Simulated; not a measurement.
# 5-layer 1T-CaBr2 (AA) in a perpendicular field, part 2 of 3

What dipole does a perpendicular field induce in the 5-layer 1T-CaBr2 (AA), and does the gap follow? A positive field points along +c.

Plane-wave DFT, PBE-D3(BJ), built-in PAW.

So far. Step 2 (Relaxation): The lattice constant a goes from 4.270 to 4.213 Å.

### Step 3. Single point, field 0, start network

A sawtooth potential applies the field, turning back in the middle of the vacuum. With the dipole correction the typed value is the field outside the slab. The induced dipole is small, so the SCF threshold is tight.

The cell differs from the one that the last finished run ended in (c 86.820 → 46.154 Å).

Contents of input.yaml:

```yaml
crystal:
  lattice:
    - [4.2132122684, 0.0, 0.0]
    - [-2.1066061342, 3.648748856, 0.0]
    - [0.0, 0.0, 46.1536815072]
  atoms:
    - { symbol: Br, position: [0.6666666667, 0.3333333333, 0.1950006956] }
    - { symbol: Ca, position: [0.0, 0.0, 0.2292102046] }
    - { symbol: Br, position: [0.3333333333, 0.6666666667, 0.2632593366] }
    - { symbol: Br, position: [0.6666666667, 0.3333333333, 0.3307043889] }
    - { symbol: Ca, position: [0.0, 0.0, 0.3647079204] }
    - { symbol: Br, position: [0.3333333333, 0.6666666667, 0.3987114648] }
    - { symbol: Br, position: [0.6666666667, 0.3333333333, 0.4659942696] }
    - { symbol: Ca, position: [0.0, 0.0, 0.5] }
    - { symbol: Br, position: [0.3333333333, 0.6666666667, 0.5340057304] }
    - { symbol: Br, position: [0.6666666667, 0.3333333333, 0.6012885352] }
    - { symbol: Ca, position: [0.0, 0.0, 0.6352920796] }
    - { symbol: Br, position: [0.3333333333, 0.6666666667, 0.6692956111] }
    - { symbol: Br, position: [0.6666666667, 0.3333333333, 0.7367406634] }
    - { symbol: Ca, position: [0.0, 0.0, 0.7707897954] }
    - { symbol: Br, position: [0.3333333333, 0.6666666667, 0.8049993044] }
kpoints:
  mp_grid: { grid: [12, 12, 1] }
  band_path:
    path: [[0, 0, 0], [0.5, 0, 0], [0.33333333, 0.33333333, 0], [0, 0, 0]]
    npoints: 16
hamiltonian:
  xc: pbe
  dispersion: d3bj
scf:
  occupations: { method: fermi_dirac, width: 0.02585 }
  convergence: { dr2_threshold: 1.0e-10 }
efield:
  axis: 3
  dipole_correction: true
  ramp_position: 0.97
  ramp_width: 0.06
  amplitude: 0
output:
  dos: { projected: true, e_range: [-6, 5] }
  write_potential: true
  write_density: true
  volumetric_format: npy
  elf: true
```

Command:

```console
dft run input.yaml --threads 4 --pin off --max-ram 16384MiB --backend cpu --events-out ev --progress --plain --runs-dir out
```

Numbers of over 12 decimals in the logs are rounded to 6 here.

The log of the run:

```text
[...]
Crystal: 15 atoms, lattice volume = 709.518 Å³
Basis set: ecut = 420 eV, 13757 PW (Γ)
Bands: 75, of which v1, the nominal top of the filled ones, is band 60 counted from 1 (59 counted from 0)
Symmetry: 6 space group operations
k-points: 19 of 144 (time reversal used)
[...]
SCF iter   1: F=—  HF=-36950.387821 eV  |F-HF|=—  |Δ(HF+E_count)|=         —  Δρ=4.04e-4  dr2=2.53e-3  ethr=1.77e-3  p=0.000 e·Å  D=9.61e-14 V/Å  ΔV_dip=-0.00 eV  dr2_dipole=5.52e-8  V_vac-E_F(+/−)=4.99/4.99 eV  ⟨swp⟩=19.2  Hψ=10653  notcnv=0  defer=14
efield: sawtooth ramp at fractional position 0.9700 (set: `efield.ramp_position`, or a place that a band, a saddle search or an elastic batch's reference lends), width 0.0600; the density the first Hamiltonian is built on has a dipole p = 0.000 e·Å; the dipole correction subtracts the counter field D = 9.61e-14 V/Å, which shifts the + side's vacuum level by -0.00 eV against the − side's; the planar-averaged density in the ramp window peaks in size at 9.9e-6 e/Å³
[...]
SCF iter   2: F=—  HF=-36950.393512 eV  |F-HF|=—  |Δ(HF+E_count)|=   5.69e-3  Δρ=3.02e-4  dr2=1.35e-3  ethr=2.11e-6  p=0.000 e·Å  D=3.32e-5 V/Å  ΔV_dip=-0.00 eV  dr2_dipole=2.63e-8  V_vac-E_F(+/−)=4.99/4.99 eV  ⟨swp⟩=2.9  Hψ=3273  notcnv=0  defer=118
[...]
SCF iter  10: F=-36950.392959 eV  HF=-36950.392959 eV  |F-HF|=2.18e-11  |Δ(HF+E_count)|=  1.46e-11  Δρ=2.04e-8  dr2=4.16e-12  ethr=1.00e-12  p=-0.000 e·Å  D=-1.74e-8 V/Å  ΔV_dip=0.00 eV  dr2_dipole=1.51e-14  V_vac-E_F(+/−)=5.00/5.00 eV  ⟨swp⟩=15.3  Hψ=5736  notcnv=0
SCF 1 converged in 10 iterations: F = -36950.392959 eV  dr2 = 4.16e-12
[...]
NSCF: frozen V_eff on 49 k-points
efield: sawtooth ramp at fractional position 0.9700 (kept from the solve that this one continues, or follows in the run), width 0.0600; the density the first Hamiltonian is built on has a dipole p = -0.000 e·Å; the dipole correction subtracts the counter field D = -1.74e-8 V/Å, which shifts the + side's vacuum level by +0.00 eV against the − side's; the planar-averaged density in the ramp window peaks in size at 1.2e-7 e/Å³
[...]
SCF converged after 10 iterations
Free energy (F): -36950.392959 eV
[...]
Internal energy: -36950.392959 eV  (E = F + TS)
E sigma→0 (E₀):  -36950.392959 eV
Fermi energy:    1.512301 eV
Dipole field:    D = 0.000000 V/Å  (p = 0.000000 e·Å, saw-weighted, corrected)
Work function:   Φ+ = 5.0034 eV   Φ− = 5.0034 eV
Levels:          The Fermi level and band energies are counted from a zero that moves with the ramp; work functions are not
[...]
--- Band table (eV; the first three rows and the last of 19) ---
  k-point 0: bands = [... 56 lower, -1.0461, -1.0461, -0.9274, -0.7367, 4.0562, 4.1934, 4.3838, 4.5349, ... 11 higher]
  k-point 1: bands = [... 56 lower, -1.0775, -1.0482, -0.8851, -0.7515, 4.2696, 4.3749, 4.4866, 4.5376, ... 11 higher]
  k-point 2: bands = [... 56 lower, -1.1570, -1.0248, -0.9123, -0.8327, 4.3009, 4.3317, 4.3739, 4.4173, ... 11 higher]
  k-point 18: bands = [... 56 lower, -1.4822, -1.4822, -1.4096, -1.4096, 4.8095, 4.8741, 4.9598, 5.0424, ... 11 higher]
```

It took 96 s on 4 threads of Arm Neoverse V1, shared host; peak memory 2.6 GiB; 6.4 min of CPU time.

This step gave:

| Property | Result |
| --- | --- |
| dipole along the normal | 2.76e-7 e·Å |
| gap along the path | 4.499 eV |
| smallest direct gap along the path | 4.793 eV |
| ionisation energy, upper face | 7.252 eV |
| electron affinity, upper face | 2.754 eV |
| gap, the smaller of path and mesh | 4.499 eV |

Running mean over a fixed 2.7 Å (it still follows the layers) of the planar mean; the ramp of the sawtooth is left out. The electron's electrostatic potential energy less the Fermi level by z:

z (Å), electron's electrostatic potential energy less the Fermi level (eV) and a bar from the least value:
```
        4       5.00 ##############################
        5       5.00 ##############################
        6       4.98 ##############################
        7       4.40 ############################
        8       0.56 #################
        9      -2.83 ########
       10      -5.45 
       11      -5.36 
       12      -3.52 ######
       13      -0.31 ###############
       14       0.71 ##################
       15      -1.92 ##########
       16      -5.42 
       17      -5.22 #
       18      -4.53 ###
       19      -0.98 #############
       20       0.91 ##################
       21      -1.21 ############
       22      -4.83 ##
       23      -5.19 #
       24      -5.24 #
       25      -1.65 ###########
       26       0.80 ##################
       27      -0.58 ##############
       28      -3.93 #####
       29      -5.31 #
       30      -5.53 
       31      -2.48 #########
       32       0.39 #################
       33       0.11 ################
       34      -2.89 ########
       35      -5.47 
       36      -5.34 #
       37      -3.47 ######
       38      -0.02 ################
       39       4.03 ###########################
       40       4.96 ##############################
       41       5.00 ##############################
       42       5.00 ##############################
```

The density of states has structure finer than the step of the table below, so its rows give means over 0.2 eV, whole bins alone (the curve runs from -6 to 2.85 eV). Peaks (eV: height): -4.21: 51.5, -3.99: 49.5, -3.57: 44.0, -3.41: 59.6, -3.33: 66.5, -3.22: 42.1, -3.11: 46.1.

The density of states by energy, zero at the Fermi level of the run, which the smearing sets inside the gap; means over each step:

| energy (eV) | density of states (states/eV a cell) |
| --- | --- |
| -5.0 | 0 |
| -4.8 | 0.113 |
| -4.6 | 11.3 |
| -4.4 | 28.6 |
| -4.2 | 27.0 |
| -4.0 | 20.0 |
| -3.8 | 16.4 |
| -3.6 | 24.0 |
| -3.4 | 48.7 |
| -3.2 | 39.6 |
| -3.0 | 36.8 |
| -2.8 | 29.6 |
| -2.6 | 14.5 |
| -2.4 | 3.15 |
| -2.2 | 0.419 |
| -2.0 | 0 |
| -1.8 | 0 |
| -1.6 | 0 |
| -1.4 | 0 |
| -1.2 | 0 |
| -1.0 | 0 |
| -0.8 | 0 |
| -0.6 | 0 |
| -0.4 | 0 |
| -0.2 | 0 |
| 0.0 | 0 |
| 0.2 | 0 |
| 0.4 | 0 |
| 0.6 | 0 |
| 0.8 | 0 |
| 1.0 | 0 |
| 1.2 | 0 |
| 1.4 | 0 |
| 1.6 | 0 |
| 1.8 | 0 |
| 2.0 | 0 |
| 2.2 | 0.237 |
| 2.4 | 5.88 |
| 2.6 | 11.0 |

Projected DOS per atom over height of the atomic layer and energy from the Fermi level. Layers: Br Ca Br Br Ca Br Br Ca Br Br Ca Br Br Ca Br from below.

Ten even steps from '_' (0.00 states/eV) to '@' (4.70 states/eV), each cell a mean:
```
______________________________
______________________________
______________________________
______________________________
______________________________
______________________________
______________________________
______________________________
______________________________
______________________________
______________________________
______________________________
______________________________
::__::::__::::__::::__::::__::
##__####__####__####__####__##
@@__%%%%__%%%%__%%%%__%%%%__@@
==__::--__----__----__--::__==
==__++==__====__====__==++__==
..__::::__::::__::::__::::__..
______________________________
______________________________
______________________________
```
Columns: height of the atomic layer (Å) from 9 to 37.2 (not evenly spaced); rows upwards: energy from the Fermi level (eV) from -5.96 to 2.86.

Electronic bands along the path, in eV, zero at the Fermi level of the run, which the smearing sets inside the gap:

| point | band 57 | band 58 | band 59 | band 60 | band 61 | band 62 | band 63 | band 64 |
| --- | --- | --- | --- | --- | --- | --- | --- | --- |
| Γ | -2.56 | -2.56 | -2.44 | -2.25 | 2.54 | 2.68 | 2.87 | 3.02 |
| halfway | -2.70 | -2.62 | -2.54 | -2.48 | 2.59 | 2.63 | 2.68 | 2.73 |
| M | -3.05 | -2.96 | -2.86 | -2.80 | 2.25 | 2.29 | 2.35 | 2.41 |
| halfway | -2.98 | -2.97 | -2.91 | -2.86 | 2.69 | 2.72 | 2.76 | 2.80 |
| K | -2.99 | -2.99 | -2.92 | -2.92 | 3.30 | 3.36 | 3.45 | 3.53 |
| halfway | -2.69 | -2.64 | -2.61 | -2.59 | 2.97 | 2.98 | 2.99 | 3.00 |
| Γ | -2.56 | -2.56 | -2.44 | -2.25 | 2.54 | 2.68 | 2.87 | 3.02 |

Electrostatic potential energy in the ca plane at fractional y = 0.000, with atoms of Ca within 0.2 Å of it. With pseudopotentials it is smooth inside the atoms' cores, unlike the true potential.

Ten even steps from '0' (-42 eV) to '9' (7 eV), each cell a mean:
```
99999999999999999999974000378999999999740002
99999999999999999999987423689999999999874236
99999999999999999999998777889999999999987778
99999999999999999999999888999999999999998889
99999999999999999999999999999999999999999999
99999999999999999999999999999999999999999999
99999999999999999999999999999999999999999999
99999999999999999999998888899999999999988888
99999999999999999999987655789999999999876557
99999999999999999999985100478999999999851004
99999999999999999999874000268999999998740001
```
Columns run along c (16.0 Å, from fractional 0.04 to 0.39 of the cell; values clipped at the 3rd and 97th percentile), rows up along a (4.2 Å). Atoms in or near the plane, at fractional coordinates: Ca at (0.23, 0.00), Ca at (0.36, 0.00).

ELF in the ca plane at fractional y = 0.000, with atoms of Ca within 0.2 Å of it. It is the smooth field of the valence electrons, not physical close to the nuclei.

Ten even steps from '0' (0.00) to '9' (0.85), each cell a mean:
```
00000000000000000000017999930000000000179999
00000000000000000001003899510100000010038995
00000000000000000234420132014531000344201320
00000000000000012467874100268763002578731002
00000000000000013678986201588884002789862015
00000000000000024688987302689985003789873115
00000000000000013578885201478874002688852014
00000000000000001356651000136652001466510001
00000000000000000112211576201220000122015762
00000000000000000000005999820000000000069998
00000000000000000000028999940000000000189999
```
Columns run along c (16.0 Å, from fractional 0.04 to 0.39 of the cell), rows up along a (4.2 Å). Atoms in or near the plane, at fractional coordinates: Ca at (0.23, 0.00), Ca at (0.36, 0.00).

Valence density in the ca plane at fractional y = 0.000, with atoms of Ca within 0.2 Å of it. It is the smooth field of the valence electrons, not physical close to the nuclei.

Values in e/Å³, 6 rows by 16 columns, each cell a mean:
```
0.0 0.0 0.0 0.0 0.0 0.0 0.0 0.1 2.2 2.0 0.1 0.0 0.0 0.0 1.5 2.8
0.0 0.0 0.0 0.0 0.0 0.0 0.0 0.1 0.2 0.2 0.1 0.0 0.0 0.1 0.2 0.2
0.0 0.0 0.0 0.0 0.0 0.0 0.1 0.2 0.1 0.1 0.2 0.1 0.1 0.2 0.1 0.1
0.0 0.0 0.0 0.0 0.0 0.0 0.1 0.2 0.1 0.1 0.2 0.1 0.1 0.2 0.1 0.1
0.0 0.0 0.0 0.0 0.0 0.0 0.0 0.1 0.4 0.4 0.1 0.0 0.0 0.1 0.3 0.5
0.0 0.0 0.0 0.0 0.0 0.0 0.0 0.1 3.0 2.8 0.1 0.0 0.0 0.0 2.1 3.7
```
Columns run along c (16.0 Å, from fractional 0.04 to 0.39 of the cell), rows up along a (4.2 Å). Atoms in or near the plane, at fractional coordinates: Ca at (0.23, 0.00), Ca at (0.36, 0.00).

The gap is 4.50 eV, with the valence edge 7.25 eV and the conduction edge 2.75 eV under the upper vacuum level.

### Step 4. Atoms held, field 0.1 V/Å

Changes to input.yaml since step 3:

```diff
@@ -37,5 +37,4 @@
   ramp_width: 0.06
-  amplitude: 0
+  amplitude: 0.1
 output:
-  dos: { projected: true, e_range: [-6, 5] }
   write_potential: true
@@ -43,2 +42 @@
   volumetric_format: npy
-  elf: true
```

The log of the run:

```text
[...]
Crystal: 15 atoms, lattice volume = 709.518 Å³
Basis set: ecut = 420 eV, 13757 PW (Γ)
Bands: 75, of which v1, the nominal top of the filled ones, is band 60 counted from 1 (59 counted from 0)
Symmetry: 6 space group operations
k-points: 19 of 144 (time reversal used)
[...]
k-point 0: bands = [... 56 lower, -0.8986, -0.6633, -0.6633, -0.5609, 3.8038, 4.1418, 4.2488, 4.2488, ... 11 higher]
  k-point 1: bands = [... 56 lower, -0.8472, -0.8009, -0.6999, -0.5486, 3.9935, 4.1879, 4.2997, 4.3239, ... 11 higher]
  k-point 2: bands = [... 56 lower, -1.0081, -0.8202, -0.7973, -0.5861, 3.9569, 4.1612, 4.3685, 4.5255, ... 11 higher]
  k-point 18: bands = [... 56 lower, -1.4068, -1.3481, -1.1549, -1.1186, 4.5195, 4.6998, 4.7034, 4.7410, ... 11 higher]
[key lines of the parts left out:]
SCF converged after 11 iterations
Free energy (F): -36950.401858 eV
Fermi energy:    1.457998 eV
Dipole field:    D = 0.045392 V/Å  (p = 0.177984 e·Å, saw-weighted, corrected)
```

It took 1.7 min on 4 threads; peak memory 2.2 GiB; 6.7 min of CPU time.

The dipole is 0.178 e·Å, and the gap 3.989 eV.

### Step 5. Atoms held, field -0.1 V/Å

Changes to input.yaml since step 4:

```diff
@@ -37,3 +37,3 @@
   ramp_width: 0.06
-  amplitude: 0.1
+  amplitude: -0.1
 output:
```

The log of the run:

```text
[...]
Crystal: 15 atoms, lattice volume = 709.518 Å³
Basis set: ecut = 420 eV, 13757 PW (Γ)
Bands: 75, of which v1, the nominal top of the filled ones, is band 60 counted from 1 (59 counted from 0)
Symmetry: 6 space group operations
k-points: 19 of 144 (time reversal used)
[...]
k-point 0: bands = [... 56 lower, -0.8986, -0.6633, -0.6633, -0.5609, 3.8038, 4.1418, 4.2488, 4.2488, ... 11 higher]
  k-point 1: bands = [... 56 lower, -0.8472, -0.8009, -0.6999, -0.5486, 3.9935, 4.1879, 4.2997, 4.3239, ... 11 higher]
  k-point 2: bands = [... 56 lower, -1.0081, -0.8202, -0.7973, -0.5861, 3.9569, 4.1612, 4.3685, 4.5255, ... 11 higher]
  k-point 18: bands = [... 56 lower, -1.4068, -1.3481, -1.1549, -1.1186, 4.5195, 4.6998, 4.7034, 4.7410, ... 11 higher]
[key lines of the parts left out:]
SCF converged after 11 iterations
Free energy (F): -36950.401858 eV
Fermi energy:    1.457998 eV
Dipole field:    D = -0.045392 V/Å  (p = -0.177985 e·Å, saw-weighted, corrected)
```

Wall time 1.7 min (4 threads); peak memory 2.2 GiB.

The dipole is -0.178 e·Å, and the gap 3.989 eV.

### Step 6. Single point, field 0.2 V/Å

Changes to input.yaml since step 5:

```diff
@@ -37,3 +37,3 @@
   ramp_width: 0.06
-  amplitude: -0.1
+  amplitude: 0.2
 output:
```

The log of the run:

```text
[...]
Crystal: 15 atoms, lattice volume = 709.518 Å³
Basis set: ecut = 420 eV, 13757 PW (Γ)
Bands: 75, of which v1, the nominal top of the filled ones, is band 60 counted from 1 (59 counted from 0)
Symmetry: 6 space group operations
k-points: 19 of 144 (time reversal used)
[...]
k-point 0: bands = [... 56 lower, -0.6854, -0.2430, -0.2430, -0.2376, 3.4110, 3.8331, 3.8331, 3.9316, ... 11 higher]
  k-point 1: bands = [... 56 lower, -0.6648, -0.3948, -0.2798, -0.2049, 3.5878, 3.7873, 3.9081, 4.0525, ... 11 higher]
  k-point 2: bands = [... 56 lower, -0.7678, -0.5771, -0.3773, -0.2153, 3.5439, 3.9491, 4.1095, 4.1594, ... 11 higher]
  k-point 18: bands = [... 56 lower, -1.0941, -1.0054, -0.7934, -0.7028, 4.1194, 4.2832, 4.2876, 4.5323, ... 11 higher]
[key lines of the parts left out:]
SCF converged after 11 iterations
Free energy (F): -36950.428556 eV
Fermi energy:    1.432717 eV
Dipole field:    D = 0.090793 V/Å  (p = 0.356004 e·Å, saw-weighted, corrected)
```

Run time: 1.7 min. Hardware: 4 threads; peak memory 2.2 GiB.

The dipole is 0.356 e·Å, and the gap 3.233 eV.

(Part 2 of 3 ends here.)

[Logs are printed without paths, hosts, clocks, repeated set-up lines and the standing remarks that a program may print on its own settings, such as how far it seeks lower states.]

[Hosts, paths, dates, database ids (printed as entryN), source tags and the programs' standing remarks are cut or masked in the printed files.]

[Maps of the electrostatic potential energy from the program leave out the sawtooth potential of an applied field or a dipole correction, so their vacuum need not be flat; planar profiles and work functions include it.]
